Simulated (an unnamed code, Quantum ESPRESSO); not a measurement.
# Al(100), 3 layers, 2×2 cell, Au on a top site: simulated STM images, part 4 of 4

Aim: filled- and empty-state images of Al(100), 3 layers, 2×2 cell, Au on a top site in the Tersoff-Hamann picture.

Quantum ESPRESSO 7.5; plane-wave DFT, PBE, GBRV ultrasoft pseudopotentials; geometry and cross-check by the unnamed code with PAW datasets.

So far. Step 2 (Relaxation with the unnamed code): The relaxation lowers the energy by 34 meV an atom. Held were the atoms numbered 1, 2, 3 and 4; the forces quoted are those on the free ones. Step 4 (Electrostatic potential): The vacuum slopes by 15 meV/Å, alike on both sides: the field of the images of an uncorrected polar slab, so these levels are no clean work functions.

### 8. Image for the window -1.5 to 0 eV

Contents of ildos2.in:

```
&inputpp
  prefix = 'nscf'
  outdir = './out'
  filplot = 'ildos2.dat'
  plot_num = 10
  emin = -1.6838
  emax = -0.1838
/
```

The run is started by

```sh
OMP_NUM_THREADS=1 mpirun -n 4 pp.x -in ildos2.in > ildos2.out
```

Numbers from this step:

```
corrugation, -1.5 to 0 eV, current set at 2.5 Å                                   : 1.427 Å
decay constant κ of the states from -1.5 to 0 eV (the density falls as exp(−2κz)) : 1.189 Å⁻¹
```

Window -1.5 to 0 eV. Planar mean of the window's density against height over the top atom:

| height over the top atom (Å) | planar mean of the window's density (e/Å³) |
| --- | --- |
| 1.50 | 0.00167 |
| 1.70 | 0.00110 |
| 1.90 | 7.1e-4 |
| 2.10 | 4.5e-4 |
| 2.30 | 2.9e-4 |
| 2.50 | 1.8e-4 |
| 2.70 | 1.1e-4 |
| 2.90 | 7.0e-5 |
| 3.10 | 4.4e-5 |
| 3.30 | 2.7e-5 |
| 3.50 | 1.7e-5 |
| 3.70 | 1.0e-5 |
| 3.90 | 6.3e-6 |
| 4.10 | 3.8e-6 |
| 4.30 | 2.5e-6 |
| 4.50 | 1.8e-6 |
| 4.70 | 1.2e-6 |
| 4.90 | 7.1e-7 |

Tip height over the top atom over a1 and a2. Window -1.5 to 0 eV about the Fermi level; constant current, set by the mean density at 2.5 Å.

Ten even steps from '_' (1.69 Å) to '@' (3.11 Å):
```
@@@@@@@@%%%%##**++==--::....::--==++**##%%%%@@@@@@
@@@@@@%%%%####**++==--::....::--==++**####%%%%@@@@
@@@@%%%%%%####**++--::........::--++**####%%%%%%@@
%%%%%%%%####**++==--::........::--==++**####%%%%%%
%%%%######**++====::....____....::====++**######%%
########**++++==--::..________..::--==++++**######
********++====--::..____________..::--====++******
++++++++====--::..________________..::--====++++++
======----::::..____________________..::::----====
------::::....________________________....::::----
::::::......____________________________......::::
..........________________________________........
..........________________________________........
::::::......____________________________......::::
------::::....________________________....::::----
======----::::..____________________..::::----====
++++++++====--::..________________..::--====++++++
********++====--::..____________..::--====++******
########**++++==--::..________..::--==++++**######
%%%%######**++====::....____....::====++**######%%
%%%%%%%%####**++==--::........::--==++**####%%%%%%
@@@@%%%%%%####**++--::........::--++**####%%%%%%@@
@@@@@@%%%%####**++==--::....::--==++**####%%%%@@@@
@@@@@@@@%%%%##**++==--::....::--==++**##%%%%@@@@@@
@@@@@@@@%%%%##**++==--::....::--==++**##%%%%@@@@@@
```
Columns: a1 from 0 to 0.96; rows upwards: a2 from 0 to 0.96.

### 9. The same in the unnamed code

As a check, the same structure is run in the unnamed code.

Level of this step: plane-wave DFT, PBE, unnamed-code PAW (unnamed code).

Contents of input.yaml:

```yaml
crystal:
  lattice:
    - [5.7275649276, 0.0, 0.0]
    - [0.0, 5.7275649276, 0.0]
    - [0.0, 0.0, 21.05]
  atoms:
    - { symbol: Al, position: [0.0, 0.0, 0.3562945368] }
    - { symbol: Al, position: [0.0, 0.5, 0.3562945368] }
    - { symbol: Al, position: [0.5, 0.0, 0.3562945368] }
    - { symbol: Al, position: [0.5, 0.5, 0.3562945368] }
    - { symbol: Al, position: [0.2551236837, 0.2551236837, 0.4478941703] }
    - { symbol: Al, position: [0.2551236837, 0.7448763163, 0.4478941703] }
    - { symbol: Al, position: [0.7448763163, 0.2551236837, 0.4478941703] }
    - { symbol: Al, position: [0.7448763163, 0.7448763163, 0.4478941703] }
    - { symbol: Al, position: [0.0, 0.0, 0.52603562] }
    - { symbol: Al, position: [0.0, 0.5, 0.542965145] }
    - { symbol: Al, position: [0.5, 0.0, 0.542965145] }
    - { symbol: Al, position: [0.5, 0.5, 0.5444166273] }
    - { symbol: Au, position: [0.0, 0.0, 0.6374022139] }
kpoints:
  mp_grid: { grid: [8, 8, 1] }
hamiltonian:
  xc: pbe
scf:
  occupations: { method: fermi_dirac, width: 0.05 }
  convergence: { dr2_threshold: 1.0e-08 }
output:
  band_densities:
    - { e_range: [-0.5, 0.0] }
    - { e_range: [0.0, 0.5] }
    - { e_range: [-1.5, 0.0] }
  write_potential: true
  write_density: true
  volumetric_format: npy
```

The run is started by

```sh
dft run input.yaml --threads 4 --pin off --max-ram 8192MiB --backend cpu --events-out ev --progress --plain --runs-dir out
```

Numbers of over 12 decimals in the logs are rounded to 6 here.

The program printed:

```text
[...]
Crystal: 13 atoms, lattice volume = 690.545 Å³
Basis set: ecut = 420 eV, 13547 PW (Γ)
Bands: 41, of which v1, the nominal top of the filled ones, is band 28 counted from 1 (27 counted from 0)
Symmetry: 8 space group operations
[...]
k-points: 15 of 64
[...]
SCF iter   1: F=—  HF=-19594.806558 eV  |F-HF|=—  |Δ(HF+E_count)|=         —  Δρ=1.72e-3  dr2=2.93e-1  ethr=1.77e-3  ⟨swp⟩=10.2  Hψ=3567  notcnv=0  defer=11
[...]
SCF iter   9: F=-19594.775353 eV  HF=-19594.775353 eV  |F-HF|=1.21e-9  |Δ(HF+E_count)|=   3.06e-8  Δρ=3.08e-7  dr2=1.43e-9  ethr=1.82e-11  ⟨swp⟩=19.6  Hψ=2446  notcnv=0
SCF 1 converged in 9 iterations: F = -19594.775353 eV  dr2 = 1.43e-9
[...]
SCF converged after 9 iterations
Free energy (F): -19594.775353 eV
[...]
Internal energy: -19594.744480 eV  (E = F + TS)
E sigma→0 (E₀):  -19594.759917 eV
Entropy (-TS):   -0.030873 eV (-2.375 meV/atom)
Fermi energy:    -0.135472 eV
[...]
--- Band table (eV; the first three rows and the last of 15) ---
  k-point 0: bands = [... 24 lower, -1.0664, -0.8961, -0.6892, -0.3068, -0.3068, 0.1730, 0.1730, 0.2330, ... 9 higher]
  k-point 1: bands = [... 24 lower, -0.8211, -0.7527, -0.7360, -0.7139, -0.3154, 0.2048, 0.2099, 0.8898, ... 9 higher]
  k-point 2: bands = [... 24 lower, -1.4482, -1.4116, -0.6751, 0.0751, 0.3889, 0.4571, 0.8071, 0.8754, ... 9 higher]
  k-point 14: bands = [... 24 lower, -0.5193, -0.3668, 0.1764, 0.1764, 0.2595, 0.8728, 0.9182, 0.9930, ... 9 higher]
--- Band densities, each state counted as filled ---
  window                                       electrons  max residual (eV)  cut levels
  e_range: [-0.5, 0]                            2.937500             1.7e-5           0
  e_range: [0, 0.5]                             3.062500             1.6e-4           0
  e_range: [-1.5, 0]                            8.906250             1.7e-5           0
```

It took 11 s on 4 threads; peak memory 1.2 GiB; 44 s of CPU time.

Numbers from this step:

```
free energy                                                                       : -19594.7754 eV
energy at zero smearing                                                           : -19594.7599 eV
smearing term TS                                                                  : 0.03087 eV
Fermi energy                                                                      : -0.1355 eV
corrugation, -0.5 to 0 eV, current set at 2.5 Å                                   : 1.417 Å
corrugation, -0.5 to 0 eV, current set at 3.5 Å                                   : 1.332 Å
decay constant κ of the states from -0.5 to 0 eV (the density falls as exp(−2κz)) : 1.211 Å⁻¹
apparent barrier height (κ/0.512)², -0.5 to 0 eV                                  : 5.592 eV
corrugation, 0 to 0.5 eV, current set at 3.5 Å                                    : 2.087 Å
decay constant κ of the states from 0 to 0.5 eV (the density falls as exp(−2κz))  : 1.049 Å⁻¹
apparent barrier height (κ/0.512)², 0 to 0.5 eV                                   : 4.191 eV
corrugation, -1.5 to 0 eV, current set at 2.5 Å                                   : 1.364 Å
corrugation, -1.5 to 0 eV, current set at 3.5 Å                                   : 1.235 Å
decay constant κ of the states from -1.5 to 0 eV (the density falls as exp(−2κz)) : 1.252 Å⁻¹
```

Tip height over the top atom over a1 and a2. Window -0.5 to 0 eV about the Fermi level; constant current, set by the mean density at 2.5 Å.

Ten even steps from '0' (1.67 Å) to '9' (3.08 Å), each cell a mean:
```
999998877654321122345677889999
999998876554321112345677889999
999888776543211112334567788999
888887765443211011234566778888
888777655432100001123455677788
777666544321000000112344566677
666554433210000000011233455566
444443321100000000000122334444
333322111000000000000011222333
222111100000000000000000111222
111110000000000000000000001111
211111000000000000000000011112
322221110000000000000001112222
444333211000000000000112233344
555544332110000000001123344555
666665443211000000012334556666
777776654322100000123445667777
888877665432110001233456777888
999888766543211111234567788899
999988776544221112345667888999
999998877654321112345677889999
999998877654321122345677899999
```
Columns: a1 from 0 to 0.975; rows upwards: a2 from 0 to 0.975.

Tip height over the top atom over a1 and a2. Window -0.5 to 0 eV about the Fermi level; constant current, set by the mean density at 3.5 Å.

Ten even steps from '_' (2.66 Å) to '@' (3.99 Å), each cell a mean:
```
@@@@@@@@@@@@%%%%##****++==--------====++**####%%%%@@@@@@@@@@
@@@@@@@@@@%%%%####**++++==----------==++****##%%%%%%@@@@@@@@
@@@@@@@@%%%%%%####**++====--::::----==++++**####%%%%%%@@@@@@
@@@@%%%%%%%%####**++++==--::::::::----==++****####%%%%%%%%@@
%%%%%%%%######****++==----::::..::::--====++****######%%%%%%
##########****++++==----::..........::----==++++****########
**********++++====--::::....____......::----====++++********
++++++++++====----::::....__________....::::----====++++++++
==========----::::......______________....::::------========
----------::::::....______________________....::::::--------
------::::::::....________________________......::::::------
--------::::::......______________________......::::::------
======------::::::....__________________....::::------======
++++++======----::::....____________......::----======++++++
********++++====----::::....______....::::--====++++++******
######******++++====--::::..........::::--====++******######
%%%%%%######****++====--::::......::----==++++****######%%%%
%%%%%%%%%%####****++====--::::::::::--==++++**######%%%%%%%%
@@@@@@%%%%%%####****++==----::::::--====++**####%%%%%%@@@@@@
@@@@@@@@@@%%%%####**++++==----::----==++****####%%%%@@@@@@@@
@@@@@@@@@@%%%%%%##****++==----------==++**####%%%%@@@@@@@@@@
@@@@@@@@@@@@%%%%##****++==--------====++**####%%%%@@@@@@@@@@
```
Columns: a1 from 0 to 0.975; rows upwards: a2 from 0 to 0.975.

### 10. SCF with pw.x, with ecutwfc = 20 and ecutrho = 100

How much does a setting matter? One run is repeated with a change.

Level of this step: plane-wave DFT, PBE, GBRV ultrasoft pseudopotentials (Quantum ESPRESSO 7.5).

Contents of scf.w0.in:

```
&control
  prefix = 'scf.w0'
  outdir = './out'
  pseudo_dir = './pseudo'
  calculation = 'scf'
  tprnfor = .true.
/
&system
  ibrav = 0
  nat = 13
  ntyp = 2
  ecutwfc = 20
  ecutrho = 100
  occupations = 'smearing'
  smearing = 'gaussian'
  degauss = 0.01
/
&electrons
  conv_thr = 1e-07
  mixing_beta = 0.4
  electron_maxstep = 120
  mixing_mode = 'local-TF'
/
ATOMIC_SPECIES
  Al  26.9815  al_pbe_v1.uspp.F.UPF
  Au  196.9666  au_pbe_v1.uspp.F.UPF
CELL_PARAMETERS angstrom
  5.72756492760000 0.00000000000000 0.00000000000000
  0.00000000000000 5.72756492760000 0.00000000000000
  0.00000000000000 0.00000000000000 21.05000000000000
ATOMIC_POSITIONS crystal
  Al  0.000000000000 0.000000000000 0.356294536800
  Al  0.000000000000 0.500000000000 0.356294536800
  Al  0.500000000000 0.000000000000 0.356294536800
  Al  0.500000000000 0.500000000000 0.356294536800
  Al  0.255123683650 0.255123683650 0.447894170317
  Al  0.255123683650 0.744876316350 0.447894170317
  Al  0.744876316350 0.255123683650 0.447894170317
  Al  0.744876316350 0.744876316350 0.447894170317
  Al  0.000000000000 0.000000000000 0.526035620026
  Al  0.000000000000 0.500000000000 0.542965145037
  Al  0.500000000000 0.000000000000 0.542965145037
  Al  0.500000000000 0.500000000000 0.544416627286
  Au  0.000000000000 0.000000000000 0.637402213895
K_POINTS automatic
  4 4 1 0 0 0
```

The run is started by

```sh
OMP_NUM_THREADS=1 mpirun -n 4 pw.x -nk 1 -in scf.w0.in > scf.w0.out
```

The program printed:

```text
[banner, memory and clock lines left out]
Program PWSCF v.7.5 starts
[citation notice left out]

[...]
Message from routine setup:
[...]
bravais-lattice index     =            0
     lattice parameter (alat)  =      10.8235  a.u.
     unit-cell volume          =    4660.0303 (a.u.)^3
     number of atoms/cell      =           13
     number of atomic types    =            2
     number of electrons       =        47.00
     number of Kohn-Sham states=           29
     kinetic-energy cutoff     =      20.0000  Ry
     charge density cutoff     =     100.0000  Ry
     scf convergence threshold =      1.0E-07
     mixing beta               =       0.4000
     number of iterations used =            8  local-TF  mixing
     Exchange-correlation= SLA  PW   PBE  PBE
                           (   1   4   3   4   0   0   0)

[...]
PseudoPot. # 1 for Al read from file:
     ./pseudo/al_pbe_v1.uspp.F.UPF
     Pseudo is Ultrasoft + core correction, Zval =  3.0
     Generated by new atomic code, or converted to UPF format
     Using radial grid of  893 points,  3 beta functions with:
                l(1) =   0
                l(2) =   1
                l(3) =   2
     Q(r) pseudized with  8 coefficients,  rinner =    0.900   0.900   0.900
                                                       0.900   0.900

     PseudoPot. # 2 for Au read from file:
     ./pseudo/au_pbe_v1.uspp.F.UPF
     Pseudo is Ultrasoft + core correction, Zval = 11.0
     Generated by new atomic code, or converted to UPF format
     Using radial grid of  985 points,  7 beta functions with:
                l(1) =   0
                l(2) =   0
                l(3) =   1
                l(4) =   1
                l(5) =   2
                l(6) =   2
                l(7) =   3
     Q(r) pseudized with  6 coefficients,  rinner =    1.900   1.900   1.900
                                                       1.900   1.900   1.900
                                                       1.900

     atomic species   valence    mass     pseudopotential
     Al                3.00    26.98150     Al( 1.00)
     Au               11.00   196.96660     Au( 1.00)

      8 Sym. Ops. (no inversion) found

[...]
number of k points=     6  Gaussian smearing, width (Ry)=  0.0100
[...]
Dense  grid:    78747 G-vectors     FFT dimensions: (  36,  36, 128)

     Smooth grid:    56389 G-vectors     FFT dimensions: (  32,  32, 120)

     Check: negative core charge=   -0.000002

     Initial potential from superposition of free atoms

     starting charge      46.9703, renormalised to      47.0000

     negative rho (up, down):  2.164E-03 0.000E+00
     Starting wfcs are   57 randomized atomic wfcs

     Self-consistent Calculation

     iteration #  1     ecut=    20.00 Ry     beta= 0.40
     Davidson diagonalization with overlap
     ethr =  1.00E-02,  avg # of iterations =  3.0

     negative rho (up, down):  2.141E-04 0.000E+00

     total energy              =    -195.21726442 Ry
     estimated scf accuracy    <       1.69022991 Ry

     iteration #  2     ecut=    20.00 Ry     beta= 0.40
[...]
negative rho (up, down):  7.548E-05 0.000E+00

[...]
total energy              =    -195.06530607 Ry
     estimated scf accuracy    <       0.87949760 Ry

     iteration #  3     ecut=    20.00 Ry     beta= 0.40
[...]
negative rho (up, down):  7.006E-04 0.000E+00

[...]
total energy              =    -195.11176093 Ry
     estimated scf accuracy    <       0.13367657 Ry

     iteration #  4     ecut=    20.00 Ry     beta= 0.40
[...]
negative rho (up, down):  2.503E-04 0.000E+00

[...]
total energy              =    -195.11887182 Ry
     estimated scf accuracy    <       0.03677842 Ry

     iteration #  5     ecut=    20.00 Ry     beta= 0.40
[...]
negative rho (up, down):  9.500E-05 0.000E+00

[...]
total energy              =    -195.11592299 Ry
     estimated scf accuracy    <       0.01757546 Ry

     iteration #  6     ecut=    20.00 Ry     beta= 0.40
[...]
negative rho (up, down):  1.947E-04 0.000E+00

[...]
total energy              =    -195.11529498 Ry
     estimated scf accuracy    <       0.00936368 Ry

[...]
iteration # 13     ecut=    20.00 Ry     beta= 0.40
[...]
negative rho (up, down):  3.097E-03 0.000E+00

[...]
total energy              =    -195.11562769 Ry
     estimated scf accuracy    <       0.00001272 Ry

     iteration # 14     ecut=    20.00 Ry     beta= 0.40
[...]
negative rho (up, down):  3.168E-03 0.000E+00

[...]
total energy              =    -195.11562995 Ry
     estimated scf accuracy    <       0.00000174 Ry

     iteration # 15     ecut=    20.00 Ry     beta= 0.40
[...]
negative rho (up, down):  3.161E-03 0.000E+00

[...]
total energy              =    -195.11563014 Ry
     estimated scf accuracy    <       0.00000051 Ry

     iteration # 16     ecut=    20.00 Ry     beta= 0.40
[...]
negative rho (up, down):  3.136E-03 0.000E+00

[...]
End of self-consistent calculation

          k = 0.0000 0.0000 0.0000 (  7073 PWs)   bands (ev):

   -10.7103  -8.3828  -6.5340  -6.2564  -6.1873  -6.1873  -5.4277  -4.6723
    -4.3475  -4.3475  -4.1290  -3.6143  -3.5089  -3.5089  -3.4425  -3.3655
    -2.6251  -2.5601  -2.5601  -1.3904  -1.1592  -0.8669  -0.7738  -0.3270
    -0.3270   0.1089   0.1089   0.1224   1.1993

          k = 0.0000 0.2500 0.0000 (  7051 PWs)   bands (ev):

   -10.4305  -8.2593  -8.0538  -6.1660  -5.9639  -5.9203  -5.1485  -4.4513
    -4.3081  -4.1670  -3.8751  -3.8220  -3.7443  -3.5915  -3.4614  -3.3440
    -3.3046  -2.6856  -2.0509  -1.4879  -1.4869  -1.4440  -0.7608  -0.0195
     0.3258   0.4820   0.7823   0.8305   1.4379

[...]
the Fermi energy is    -0.3182 ev

!    total energy              =    -195.11563019 Ry
     estimated scf accuracy    <       0.00000008 Ry
     smearing contrib. (-TS)   =      -0.00306455 Ry
     internal energy E=F+TS    =    -195.11256563 Ry

     The total energy is F=E-TS. E is the sum of the following terms:
     one-electron contribution =    -629.32139772 Ry
     hartree contribution      =     329.63149461 Ry
     xc contribution           =    -113.02236296 Ry
     ewald contribution        =     217.59970044 Ry

     convergence has been achieved in  16 iterations

     negative rho (up, down):  3.136E-03 0.000E+00

     Forces acting on atoms (cartesian axes, Ry/au):

     atom    1 type  1   force =     0.00000000    0.00000000    0.00300938
     atom    2 type  1   force =     0.00000000    0.00000000    0.00056994
     atom    3 type  1   force =     0.00000000    0.00000000    0.00056994
     atom    4 type  1   force =     0.00000000    0.00000000   -0.00417191
     atom    5 type  1   force =    -0.00005339   -0.00005339   -0.00014914
     atom    6 type  1   force =    -0.00005339    0.00005339   -0.00014914
     atom    7 type  1   force =     0.00005339   -0.00005339   -0.00014914
     atom    8 type  1   force =     0.00005339    0.00005339   -0.00014914
     atom    9 type  1   force =     0.00000000    0.00000000   -0.00177188
     atom   10 type  1   force =     0.00000000    0.00000000    0.00032309
     atom   11 type  1   force =     0.00000000    0.00000000    0.00032309
     atom   12 type  1   force =     0.00000000    0.00000000    0.00042581
     atom   13 type  2   force =     0.00000000    0.00000000    0.00131911

     Total force =     0.005700     Total SCF correction =     0.000337

[...]
```

The changed values were drawn from a wide range, not chosen for quality; the comparison shows what they did here together.

Beside the run it was changed from:

| quantity | this run | unchanged run | difference |
| --- | --- | --- | --- |
| free energy (eV) | -2654.683 | -2655.074 | 0.39 |
| SCF iterations | 16 | 17 |  |

The free energy moves by +30 meV an atom.

### 11. Summary of results

```yaml
corrugation_minus_0p5_to_0_ev_current_set_at_2p5_a: 1.49 Å
corrugation_0_to_0p5_ev_current_set_at_3p5_a: 2.08 Å
corrugation_minus_1p5_to_0_ev_current_set_at_2p5_a: 1.43 Å
```

In words: The largest range of heights, 2.08 Å, belongs to the window 0 to 0.5 eV. For filled states (-0.5 to 0 eV) the brightest point lies 0.0 Å, in the plane, from a top Au atom, and the map's contrast (largest over least) is 40. For empty states (0 to 0.5 eV) the brightest point lies 0.0 Å, in the plane, from a top Au atom, and the map's contrast (largest over least) is 59. Corrugations from the two codes differ by at most 0.08 Å. The images are Tersoff-Hamann maps for an s-wave tip at heights below those of a real microscope, with no tip-induced band bending. Spin-orbit coupling is left out; depending on the atoms that carry the levels of interest, it can split and shift them by tenths of an eV to an eV or more.

[Logs are printed without paths, hosts, clocks, repeated set-up lines and the standing remarks that a program may print on its own settings, such as how far it seeks lower states.]

[Hosts, paths, dates, database ids (printed as entryN), source tags and the programs' standing remarks are cut or masked in the printed files.]

[Maps of the electrostatic potential energy from the unnamed code leave out the sawtooth potential of an applied field or a dipole correction, so their vacuum need not be flat; planar profiles and work functions include it.]
